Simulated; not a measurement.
## KH (model cell, started as zinc blende): from the cell to its phonons: modes at Γ

DFT PBEsol, scalar-relativistic, plane waves, PAW; PAW set soft_1.

The cell comes from relaxations at this level that are not shown. The zone centre comes first: it holds the modes that light can see, as far as symmetry allows. The response to a homogeneous field gives the Born charges and the dielectric tensor, and its change with displacement the Raman tensors.

The structure was built from a prototype and need not be the compound's stable phase.

input.yaml reads:

```yaml
crystal:
  lattice:
    - [0.0, 3.0630007824, 3.0630007824]
    - [3.0630007824, 0.0, 3.0630007824]
    - [3.0630007824, 3.0630007824, 0.0]
  atoms:
    - { symbol: K, position: [0.0, 0.0, 0.0] }
    - { symbol: H, position: [0.25, 0.25, 0.25] }
kpoints:
  mp_grid: { grid: [8, 8, 8] }
hamiltonian:
  xc: pbesol
  pseudopotentials: { kind: paw, paw: { folder: soft_1 }, xc_functional: pbe }
scf:
  occupations: { method: fixed }
output:
  eigenvalues: true
phonons:
  method: dfpt
  dielectric: true
  rigid_motions: translations
  raman: true
```

Started as:

```
$ dft run input.yaml --threads 4 --pin off --max-ram 10240MiB --backend cpu --events-out ev --progress --plain --runs-dir out
```

**Question.** What does this run give for the high-frequency dielectric tensor and Born charge?

Neutrality makes the Born charges add up to zero. The most electronegative element, H, alone carries negative charge. Cubic symmetry reduces a second-rank tensor to one number.

Numbers from this step:

| --- | --- |
| gap on the k-mesh | 3.543 eV |
| volume per atom | 28.74 Å³ |
| sum-rule residual before enforcement | 1.10e-4 eV/Å² |
| miss of the charge sum rule | 1.21e-5 e |
| highest optical mode at the zone centre (no LO-TO term) | 525.9 cm⁻¹ |
| lowest optical zone-centre mode | 525.9 cm⁻¹ |
| mean high-frequency dielectric constant | 2.450 |
| largest Born charge (third of the trace) | 0.9325 e |
| mean static dielectric constant | 5.190 |
| top of the zone-centre spectrum with the field | 765.3 cm⁻¹ |

Without the LO-TO term. Patterns of degenerate modes are one choice out of their space. Modes at Γ, with each element's share of the kinetic energy:

```csv
mode,frequency (cm⁻¹),symmetry,K %,H %
1,0.0,acoustic,97,3
2,0.0,acoustic,97,3
3,0.0,acoustic,97,3
4,525.9,T2,3,97
5,525.9,T2,3,97
6,525.9,T2,3,97
```

Displacements in mode 5 (525.9 cm⁻¹), the largest set to 1:
```
K1  -0.03  0.00  0.00
H2   1.00  0.00  0.00
```

Optical modes at the zone centre, without and with the macroscopic field of the longitudinal modes; each column is sorted by frequency, so a row need not hold one and the same mode. Modes with and without the field, by row:

```csv
rank among optical modes,no field (cm⁻¹),"q along (1, 0, 0) (cm⁻¹)"
1,525.9,525.9
2,525.9,525.9
3,525.9,765.3
```

Born charge (rows field, columns displacement) (e), principal values of the symmetric part by kind of site:

```csv
atom,atoms with these values,low,middle,high,mean
K1,1,0.9325,0.9325,0.9325,0.9325
H2,1,-0.9325,-0.9325,-0.9325,-0.9325
```

In full for K1:

```
0.9325 0.0000 0.0000
0.0000 0.9325 0.0000
0.0000 0.0000 0.9325
```

High-frequency dielectric tensor:

```
2.45 0.00 0.00
0.00 2.45 0.00
0.00 0.00 2.45
```

Static dielectric tensor (ions relaxed, fixed cell):

```
5.19 0.00 0.00
0.00 5.19 0.00
0.00 0.00 5.19
```

Transverse modes. Lines of the infrared spectrum (strongest = 100):

| position (cm⁻¹) | label | relative intensity |
| --- | --- | --- |
| 526 | T2 | 100 |

Activity x (w_L - w)^4 (n + 1)/w, 532 nm, 300 K; modes without the macroscopic field alone. Lines of the Raman spectrum (strongest = 100):

| position (cm⁻¹) | label | relative intensity |
| --- | --- | --- |
| 526 | T2 | 100 |

Static second-order susceptibility (pm/V), twice the coefficient d of second-harmonic generation. Second order susceptibility, by row:

```
field along  xx  yy  zz     yz     xz     xy
          x   0   0   0  -3.25      0      0
          y   0   0   0      0  -3.25      0
          z   0   0   0      0      0  -3.25
```

Cost of the run (DFPT phonons and Raman tensors, PBEsol, KH, 2 atoms, k-mesh 8×8×8, cutoff 420 eV): 20 s of wall time on 4 threads of Intel Xeon Platinum 8488C (Sapphire Rapids), shared host.

[Logs are printed without paths, hosts, clocks, repeated set-up lines and the standing remarks that a program may print on its own settings, such as how far it seeks lower states.]

[Hosts, paths, dates, database ids (printed as entryN), source tags and the programs' standing remarks are cut or masked in the printed files.]
